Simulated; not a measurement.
**Scatterers in a linear Tc chain**

Aim: how strongly do single defects scatter electrons in this chain?

Method: DFT PBEsol, plane waves, PAW; relaxation of a chain's period, in the first sound run; inputs show where later runs differ.

### Step 1. Starting point

The cell holds 1 atom: 1 Tc. Its edges and angles: a = 7.500 Å, b = 7.500 Å, c = 2.734 Å, α = 90.0°, β = 90.0°, γ = 90.0°. Vacuum lies along a and b. The structure's axis is c.

### Step 2. Relaxation of atoms and period

Band widths follow the bond lengths, so the chain is relaxed first. The atoms and the third cell vector are free; the box across stays fixed as vacuum. Moments are seeded so that a magnetic state can form if it lies lower. A Fermi-Dirac smearing is set since the result may be a metal. The pressure printed is a third of the stress's trace over the whole box, vacuum included; only the stress along the axis is relaxed.

Contents of input.yaml:

```yaml
crystal:
  lattice:
    - [7.5, 0.0, 0.0]
    - [0.0, 7.5, 0.0]
    - [0.0, 0.0, 2.7342]
  atoms:
    - { symbol: Tc, position: [0.5, 0.5, 0.0], spin: 2.0 }
magnetization:
  spin_polarized: true
kpoints:
  mp_grid: { grid: [1, 1, 30] }
scf:
  occupations: { method: fermi_dirac, width: 0.05 }
hamiltonian:
  xc: pbesol
relax:
  cell: { fix: [a, b, alpha, beta, gamma] }
  max_steps: 60
```

Run with:

```bash
$ dft run input.yaml --threads 4 --pin off --max-ram 8192MiB --backend cpu --events-out ev --progress --plain --runs-dir out
```

Numbers of over 12 decimals in the logs are rounded to 6 here.

What it wrote:

```text
Engine: dft, aarch64-unknown-linux-gnu
Pseudopotentials: kind: paw
Pseudopotential: Tc, paw, valence charge 15, recommended cutoff 500 eV (normal), Tc.paw
Functional definition: PBEsol
  exchange = pbesol_x
  correlation = pbesol_c
Crystal: 1 atoms, lattice volume = 153.799 Å³
Basis set: ecut = 500 eV, 3865 PW (Γ), exchange–correlation on 120×120×40 points (8 copies of the dense FFT grid, shifted against one another)
Bands: 13, of which v1, the nominal top of the filled ones, is band 8 counted from 1 (7 counted from 0)
Symmetry: 16 space group operations
Space group: P4/mmm (ITA 123), of the structure as read, at distance tolerance 5.4e-5 Å
Magnetic group: BNS 123.339 (UNI 999), of the structure as read, at distance tolerance 5.4e-5 Å
k-points: 16 of 30
Non-local potential: Tc, projectors of the file, l = 0: 3, l = 1: 3, l = 2: 2, l = 3: 2
PAW form: soft (Blöchl's): semilocal exchange-correlation on the pseudo side does not see the compensation charge
PAW frozen core: Tc, regenerated for the run's functional, and the local potential with it (the file was generated under x = pbe(κ = 0.804, μ = 0.219515), c = pbe(β = 0.066725))
PAW one-centre angular grid: Tc, 590 points (default); XC on 64 Gauss nodes
Initial density: superposition of atomic densities (neutral atoms: chi_scale 0, normalization atom)
Starting moments: Σ|m| = 2 μB on 1 of 1 site
Initial wavefunctions: pseudopotential atomic-orbital guess
Functional: x = pbesol(κ = 0.804, μ = 0.123457), c = pbesol(β = 0.046)
SCF iter   1: F=—  HF=-5331.494323 eV  |F-HF|=—  |Δ(HF+E_count)|=         —  Δρ=1.89e-2 (↑1.75e-2 ↓1.89e-2)  dr2=1.29e0  dr2_m=3.33e-1  M=2.537 μB ∫|m|=2.537 μB  β_m=0.30  ethr=3.10e-3  ⟨swp⟩=5.6  Hψ=2248  notcnv=0
Mixer restart at iter 1: flushing history
preconditioner: auto → LDOS  [metal: Δε(μ)=0.060 eV  Ē_g=4.716 eV  σ=0.050 eV  W_gap=0.29  n_scr=12 (ndim 8)  ℏωp=7.9 eV  f_vac=0.616  D(μ)=4.31/eV (n_scr^D=20)]
spin=Collinear: LDOS preconditioning applied to the charge; magnetization (m = ρ↑ − ρ↓) channel mixes plain (no charge-response kernel on spin).
SCF iter   2: F=—  HF=-5331.591769 eV  |F-HF|=—  |Δ(HF+E_count)|=   9.74e-2  Δρ=1.33e-2 (↑1.28e-2 ↓1.33e-2)  dr2=6.67e-1  dr2_m=1.76e-1  M=2.665 μB ∫|m|=2.665 μB  β_m=0.65  ethr=3.10e-3  ⟨swp⟩=2.2  Hψ=840  notcnv=0  defer=2
SCF iter   3: F=—  HF=-5331.774429 eV  |F-HF|=—  |Δ(HF+E_count)|=   1.83e-1  Δρ=5.72e-3 (↑5.72e-3 ↓5.16e-3)  dr2=5.99e-2  dr2_m=3.28e-2  M=3.212 μB ∫|m|=3.212 μB  β_m=0.82  ethr=3.10e-3  ⟨swp⟩=2.9  Hψ=815  notcnv=0  defer=2
SCF iter   4: F=—  HF=-5331.908019 eV  |F-HF|=—  |Δ(HF+E_count)|=         —  Δρ=5.86e-3 (↑5.86e-3 ↓4.35e-3)  dr2=2.58e-2  dr2_m=3.20e-2  M=3.741 μB ∫|m|=3.741 μB  β_m=0.82  ethr=3.99e-4  ⟨swp⟩=3.4  Hψ=1046  notcnv=0  defer=4
Mixer restart at iter 4: flushing history
SCF iter   5: F=—  HF=-5331.904303 eV  |F-HF|=—  |Δ(HF+E_count)|=   3.72e-3  Δρ=1.88e-3 (↑1.88e-3 ↓1.10e-3)  dr2=3.31e-3  dr2_m=2.79e-3  M=3.780 μB ∫|m|=3.780 μB  β_m=0.91  ethr=1.72e-4  ⟨swp⟩=2.6  Hψ=774  notcnv=0  defer=4
SCF iter   6: F=—  HF=-5331.904486 eV  |F-HF|=—  |Δ(HF+E_count)|=   1.82e-4  Δρ=5.72e-4 (↑5.72e-4 ↓2.60e-4)  dr2=8.58e-4  dr2_m=1.55e-4  M=3.814 μB ∫|m|=3.814 μB  β_m=0.90  ethr=2.20e-5  ⟨swp⟩=2.2  Hψ=639  notcnv=0  defer=4
SCF iter   7: F=—  HF=-5331.904427 eV  |F-HF|=—  |Δ(HF+E_count)|=   5.93e-5  Δρ=1.39e-4 (↑1.39e-4 ↓1.18e-4)  dr2=2.34e-5  dr2_m=1.80e-5  M=3.814 μB ∫|m|=3.814 μB  β_m=0.95  ethr=5.72e-6  ⟨swp⟩=2.2  Hψ=719  notcnv=0  defer=4
SCF iter   8: F=—  HF=-5331.904444 eV  |F-HF|=—  |Δ(HF+E_count)|=   1.76e-5  Δρ=2.49e-5 (↑2.49e-5 ↓2.07e-5)  dr2=3.43e-6  dr2_m=4.81e-8  M=3.813 μB ∫|m|=3.813 μB  β_m=0.91  ethr=1.56e-7  ⟨swp⟩=2.5  Hψ=796  notcnv=0  defer=4
SCF iter   9: F=—  HF=-5331.904445 eV  |F-HF|=—  |Δ(HF+E_count)|=   5.57e-7  Δρ=4.53e-6 (↑4.53e-6 ↓2.64e-6)  dr2=7.51e-8  dr2_m=7.17e-9  M=3.813 μB ∫|m|=3.813 μB  β_m=0.96  ethr=2.29e-8  ⟨swp⟩=2.2  Hψ=633  notcnv=0  defer=4
SCF iter  10: F=-5331.904445 eV  HF=-5331.904445 eV  |F-HF|=1.48e-9  |Δ(HF+E_count)|=   5.61e-8  Δρ=1.22e-6 (↑1.22e-6 ↓4.22e-7)  dr2=2.15e-9  dr2_m=8.23e-10  M=3.813 μB ∫|m|=3.813 μB  ethr=5.01e-10  ⟨swp⟩=2.2  Hψ=1378  notcnv=0
SCF 1 converged in 10 iterations: F = -5331.904445 eV  dr2 = 2.15e-9
  greatest PAW one-centre occupation: 0.990 electrons in one spin orbital (limit 2), on the Tc atom at site 0 (counted from 0), in its partial waves of l = 0
relax step   1: F+E_penalty+E_count = -5331.90444482 eV  Δ(F+E_penalty+E_count) = +0.000e0 eV  max|allowed force component| = 0.000e0 eV/Å  Δτ_max = 0.0000 Å  P = -1.582 GPa  Ω = 153.799 Å³  fix = [a, b, alpha, beta, gamma]  reactions: a -0.142, b -0.142 GPa  (10 SCF iters, dr2 threshold 1.00e-7 eV, accepted)
Crystal: 1 atoms, lattice volume = 146.301 Å³
Basis set: ecut = 500 eV, 3745 PW (Γ), exchange–correlation on 120×120×40 points (8 copies of the dense FFT grid, shifted against one another)
Initial density: handed on by an earlier stage of this run
Starting moments: Σ|m| = 2 μB on 1 of 1 site; this step starts from the density that it was given
Initial wavefunctions: those handed on with the density
iter 1 solved again at ethr=1.08e-4 eV; its pass at ethr=3.10e-3 eV (dr2=1.62e-2 eV) is discarded
SCF iter   1: F=—  HF=-5332.137912 eV  |F-HF|=—  |Δ(HF+E_count)|=         —  Δρ=6.79e-3 (↑6.79e-3 ↓4.44e-3)  dr2=1.70e-2  dr2_m=3.74e-2  M=3.462 μB ∫|m|=3.462 μB  β_m=0.30  ethr=1.08e-4  ⟨swp⟩=1.0  Hψ=2923  notcnv=0
preconditioner: auto → LDOS  [metal: Δε(μ)=0.061 eV  Ē_g=5.072 eV  σ=0.050 eV  W_gap=0.29  n_scr=12 (ndim 8)  ℏωp=8.1 eV  f_vac=0.660  D(μ)=2.43/eV (n_scr^D=12)]
spin=Collinear: LDOS preconditioning applied to the charge; magnetization (m = ρ↑ − ρ↓) channel mixes plain (no charge-response kernel on spin).
SCF iter   2: F=—  HF=-5332.129391 eV  |F-HF|=—  |Δ(HF+E_count)|=   8.52e-3  Δρ=4.76e-3 (↑4.76e-3 ↓3.22e-3)  dr2=7.57e-3  dr2_m=1.90e-2  M=3.457 μB ∫|m|=3.457 μB  β_m=0.65  ethr=1.08e-4  ⟨swp⟩=2.2  Hψ=542  notcnv=0
SCF iter   3: F=—  HF=-5332.122492 eV  |F-HF|=—  |Δ(HF+E_count)|=   6.90e-3  Δρ=5.21e-4 (↑5.21e-4 ↓3.65e-4)  dr2=1.85e-4  dr2_m=1.93e-4  M=3.425 μB ∫|m|=3.425 μB  β_m=0.75  ethr=5.05e-5  ⟨swp⟩=2.3  Hψ=769  notcnv=0
SCF iter   4: F=—  HF=-5332.122751 eV  |F-HF|=—  |Δ(HF+E_count)|=   2.58e-4  Δρ=1.45e-4 (↑1.45e-4 ↓1.05e-4)  dr2=3.63e-5  dr2_m=1.34e-5  M=3.412 μB ∫|m|=3.412 μB  β_m=0.87  ethr=1.24e-6  ⟨swp⟩=2.5  Hψ=757  notcnv=0
[...]
relax step   5: F+E_penalty+E_count = -5332.91277276 eV  Δ(F+E_penalty+E_count) = -2.820e-1 eV  max|allowed force component| = 0.000e0 eV/Å  Δτ_max = 0.0000 Å  P = -1.293 GPa  Ω = 123.808 Å³  energy of the carried Pulay correction = +6.096e-4 eV  fix = [a, b, alpha, beta, gamma]  reactions: a -0.222, b -0.222 GPa  (12 SCF iters, dr2 threshold 1.00e-7 eV, accepted)
[...]
relax step   6: F+E_penalty+E_count = -5332.86487683 eV  Δ(F+E_penalty+E_count) = +4.790e-2 eV  max|allowed force component| = 0.000e0 eV/Å  Δτ_max = 0.0000 Å  P = +1.965 GPa  Ω = 116.310 Å³  energy of the carried Pulay correction = +7.750e-4 eV  fix = [a, b, alpha, beta, gamma]  (8 SCF iters, dr2 threshold 1.00e-7 eV, rejected (line search))
[...]
relax step   7: F+E_penalty+E_count = -5332.94666351 eV  Δ(F+E_penalty+E_count) = -3.389e-2 eV  max|allowed force component| = 0.000e0 eV/Å  Δτ_max = 0.0000 Å  P = -0.341 GPa  Ω = 121.174 Å³  energy of the carried Pulay correction = +6.670e-4 eV  fix = [a, b, alpha, beta, gamma]  reactions: a -0.224, b -0.224 GPa  (10 SCF iters, accepted)
[...]
relax step   8: F+E_penalty+E_count = -5332.94750719 eV  Δ(F+E_penalty+E_count) = -8.437e-4 eV  max|allowed force component| = 0.000e0 eV/Å  Δτ_max = 0.0000 Å  P = -0.125 GPa  Ω = 120.645 Å³  energy of the carried Pulay correction = +6.786e-4 eV  fix = [a, b, alpha, beta, gamma]  reactions: a -0.225, b -0.225 GPa  (7 SCF iters, dr2 threshold 1.00e-7 eV, accepted)
[...]
relax step   9: F+E_penalty+E_count = -5332.94751982 eV  Δ(F+E_penalty+E_count) = -1.263e-5 eV  max|allowed force component| = 0.000e0 eV/Å  Δτ_max = 0.0000 Å  P = -0.150 GPa  Ω = 120.705 Å³  energy of the carried Pulay correction = +6.773e-4 eV  fix = [a, b, alpha, beta, gamma]  reactions: a -0.225, b -0.225 GPa  (6 SCF iters, dr2 threshold 1.40e-8 eV, accepted)
Basis set: ecut = 500 eV, 3055 PW (Γ), exchange–correlation on 120×120×32 points (8 copies of the dense FFT grid, shifted against one another)
Initial wavefunctions: pseudopotential atomic-orbital guess (no wavefunctions were taken with the density)
iter 1 solved again at ethr=1.42e-7 eV; its pass at ethr=3.10e-3 eV (dr2=2.13e-5 eV) is discarded
SCF iter   1: F=—  HF=-5332.947255 eV  |F-HF|=—  |Δ(HF+E_count)|=         —  Δρ=3.53e-5 (↑3.53e-5 ↓3.53e-5)  dr2=1.00e-6  dr2_m=6.78e-12  M=-0.000 μB ∫|m|=0.000 μB  β_m=0.65  ethr=1.42e-7  ⟨swp⟩=3.8  Hψ=3666  notcnv=0
preconditioner: auto → Resta (q_TF=auto, 1.927 Å⁻¹)  ε∞=2.9  [insulator: Δε(μ)=0.229 eV  Ē_g=6.560 eV  σ=0.050 eV  W_gap=0.74  n_scr=20 (ndim 8)  ℏωp=8.9 eV  f_vac=0.661  D(μ)=1.44/eV (n_scr^D=8)  ε∞_Penn≈2.9  vacuum switching on, ρ_ref=3.1e-3 e/Å³]
spin=Collinear: Resta preconditioning applied to the charge; magnetization (m = ρ↑ − ρ↓) channel mixes plain (no charge-response kernel on spin).
SCF iter   2: F=—  HF=-5332.947256 eV  |F-HF|=—  |Δ(HF+E_count)|=   6.44e-7  Δρ=1.26e-5 (↑1.26e-5 ↓1.26e-5)  dr2=1.26e-7  dr2_m=1.63e-12  M=-0.000 μB ∫|m|=0.000 μB  β_m=0.51  ethr=6.69e-9  ⟨swp⟩=2.8  Hψ=648  notcnv=0
SCF iter   3: F=—  HF=-5332.947256 eV  |F-HF|=—  |Δ(HF+E_count)|=   4.99e-7  Δρ=6.44e-6 (↑6.43e-6 ↓6.44e-6)  dr2=4.38e-8  dr2_m=7.66e-13  M=-0.000 μB ∫|m|=0.000 μB  β_m=0.75  ethr=8.40e-10  ⟨swp⟩=2.1  Hψ=528  notcnv=0
SCF iter   4: F=—  HF=-5332.947256 eV  |F-HF|=—  |Δ(HF+E_count)|=   3.39e-7  Δρ=1.42e-6 (↑1.41e-6 ↓1.42e-6)  dr2=1.38e-8  dr2_m=8.75e-14  M=-0.000 μB ∫|m|=0.000 μB  β_m=0.88  ethr=2.92e-10  ⟨swp⟩=2.9  Hψ=644  notcnv=0
SCF iter   5: F=—  HF=-5332.947257 eV  |F-HF|=—  |Δ(HF+E_count)|=   3.04e-8  Δρ=3.44e-7 (↑3.44e-7 ↓3.44e-7)  dr2=6.72e-10  dr2_m=3.16e-15  M=0.000 μB ∫|m|=0.000 μB  β_m=0.92  ethr=9.18e-11  ⟨swp⟩=2.0  Hψ=614  notcnv=0
SCF iter   6: F=—  HF=-5332.947256 eV  |F-HF|=—  |Δ(HF+E_count)|=   2.85e-8  Δρ=7.94e-8 (↑7.94e-8 ↓7.91e-8)  dr2=2.58e-11  dr2_m=1.50e-16  M=-0.000 μB ∫|m|=0.000 μB  β_m=0.96  ethr=4.48e-12  ⟨swp⟩=2.1  Hψ=624  notcnv=0
SCF iter   7: F=—  HF=-5332.947256 eV  |F-HF|=—  |Δ(HF+E_count)|=  9.46e-11  Δρ=1.45e-8 (↑1.42e-8 ↓1.45e-8)  dr2=2.60e-12  dr2_m=6.81e-17  M=-0.000 μB ∫|m|=0.000 μB  β_m=0.98  ethr=1.00e-12  ⟨swp⟩=2.0  Hψ=514  notcnv=0
SCF iter   8: F=-5332.947256 eV  HF=-5332.947256 eV  |F-HF|=1.82e-12  |Δ(HF+E_count)|=  3.64e-12  Δρ=2.73e-9 (↑2.65e-9 ↓2.73e-9)  dr2=6.52e-14  dr2_m=2.68e-18  M=-0.000 μB ∫|m|=0.000 μB  ethr=1.00e-12  ⟨swp⟩=3.9  Hψ=1494  notcnv=0
the starting moments were not kept: the SCF closed with an absolute magnetisation of 3.5e-9 μB, where they sum to 2 μB in size (1 site). That is at most 0.1 of that sum. Measured as dr2_m measures the in/out step, that magnetisation stands 4.5e-18 eV from none, at or under the dr2_threshold of 1.0e-11 eV: it is no larger than a step whose dr2_m would equal this threshold.
SCF 10 converged in 8 iterations: F = -5332.947256 eV  dr2 = 6.52e-14
relax step  10: F+E_penalty+E_count = -5332.94725648 eV  Δ(F+E_penalty+E_count) = +2.633e-4 eV  max|allowed force component| = 0.000e0 eV/Å  Δτ_max = 0.0000 Å  P = -0.151 GPa  Ω = 120.705 Å³  fix = [a, b, alpha, beta, gamma]  reactions: a -0.225, b -0.225 GPa  stress off target by 2.64e-3 GPa on what of the cell is left free  SCF on the basis re-selected at this cell (its energy is not comparable with the rows above)  (8 SCF iters)
basis re-selected at this cell: Δ(F+E_penalty+E_count) = +2.633e-4 eV, ΔP = -0.001 GPa vs the last step (what re-selecting the basis moved, of the pressure what is left beyond the Pulay correction that the steps carried, after the strain that the cell walked since its last selection, with what the two solves' SCF thresholds leave and, on support functions, any second-order correction that the steps lacked; it is no measure of the basis error at this ecutwfc). The dense FFT grid was sized anew with the basis: this SCF ran on 60×60×16 points, the steps before it on 60×60×20, so part of this shift can come from that change (see relax.cell in the input reference). [rest of the remark cut]
SCF converged after 8 iterations
Magnetization: -0.0000 μB (7.5000 up, 7.5000 down)
Absolute magnetization: 0.0000 μB (∫|ρ↑−ρ↓|, with the PAW one-centre terms)
Spin contamination: 0.0000 ħ² per cell (⟨S²⟩ above its minimum at these occupations)
Per-site moments (μB) at R_I (Å): [(-2.037359244234927e-9, 0.885173)]
Free energy (F): -5332.947256 eV
Harris-Foulkes:  -5332.947256 eV  (|F-HF|=1.82e-12)
Internal energy: -5332.934816 eV  (E = F + TS)
E sigma→0 (E₀):  -5332.941036 eV
Entropy (-TS):   -0.012440 eV (-12.440 meV/atom)
Fermi energy:    -1.647640 eV
--- Per-component energies (eV) ---
  E_band       = -404.023331
  E_kinetic    = 627.295066
  E_local      = -4153.099323  (includes V_loc(G=0)·N_el)
  E_nonlocal   = 289.661006
  E_hartree    = 1621.751169
  E_xc         = -234.400615
  E_vxc        = -289.352251  (∫ρ·V_xc dr)
  E_paw        = -3219.983786  (= ΣΔE_a)
  E_vpaw       = -122.030175  (= ΣTr[D̂ρ^β])
  E_aug_tail   = -0.000012  (compensation charges beyond the density's cutoff)
  E_ewald      = -264.385167
  E_core_change = 0.226845  (= ΣΔE_core)
  E_smearing   = -0.012440  (= −TS)
  E_closure    = 0.000000  (closes the sum)
  Σ components = -5332.947256   (vs F -5332.947256, Δ=0.00e0)
--- Forces (eV/Å), atoms counted from 1 ---
  atom   1  Tc     0.00000000    -0.00000000     0.00000000
  max |Σ_I F_I| component: 8.84e-29 eV/Å
--- Stress (GPa, compression-positive) ---
       -0.225498       0.000000       0.000000
        0.000000      -0.225498       0.000000
        0.000000       0.000000      -0.002636
  P = ⅓ Tr σ = -0.1512 GPa (-1.512 kbar)
--- Relaxed structure (9 steps of the walk, 8 accepted, 1 SCFs on fresh bases) ---
  F+E_penalty+E_count = -5332.94725648 eV   max|allowed force component| = 0.000e0 eV/Å   (the final SCF, on the basis selected at the relaxed cell)
  cell:  # Å, volume = 120.7054 Å³
    - [7.5, 0.0, 0.0]
    - [0.0, 7.5, 0.0]
    - [0.0, 0.0, 2.145874]
  atoms:
    - { symbol: Tc, position: [0.5, 0.5, 0.0] }
```

Run time: 17 s. Hardware: 4 threads of Arm Neoverse V1, shared host; peak memory 0.46 GiB; 64 s of CPU time.

Step by step:

```csv
step,energy less that of the first step (eV),largest force component (eV/Å),pressure (GPa),volume (Å³)
1,0.0000,0.0000,-1.58,153.80
2,-0.2184,0.0000,-1.71,146.30
3,-0.4808,0.0000,-2.02,138.80
4,-0.7263,0.0000,-1.52,131.31
5,-1.0083,0.0000,-1.29,123.81
6,-0.9604,0.0000,1.96,116.31
7,-1.0422,0.0000,-0.34,121.17
8,-1.0431,0.0000,-0.12,120.64
9,-1.0431,0.0000,-0.15,120.71
10*,-1.0428,0.0000,-0.15,120.71
```

Relaxation steps marked * repeat the geometry before them on a plane-wave basis chosen anew for their cell, so energy and pressure can jump there. Relaxation step 6 was tried and not accepted.

```csv
cell as run,before,after,change
c (Å),2.734,2.146,-21.5 %
```

Final coordinates:

```xyz
1
Lattice="7.5000 0.0000 0.0000 0.0000 7.5000 0.0000 0.0000 0.0000 2.1459" Properties=species:S:1:pos:R:3
Tc    3.7500    3.7500    0.0000
```

Numbers from this step:

| Property | Result |
| --- | --- |
| energy at zero smearing | -5332.9410 eV |
| cell length along the wire | 2.146 Å |

The cell's length comes to 2.146 Å with no moment. That is -22 % against the start, more than a small adjustment.

The cell shrank by 21.5 % in its periodic edges.

[end of part 1 of 5]

[Logs are printed without paths, hosts, clocks, repeated set-up lines and the standing remarks that a program may print on its own settings, such as how far it seeks lower states.]

[Hosts, paths, dates, database ids (printed as entryN), source tags and the programs' standing remarks are cut or masked in the printed files.]
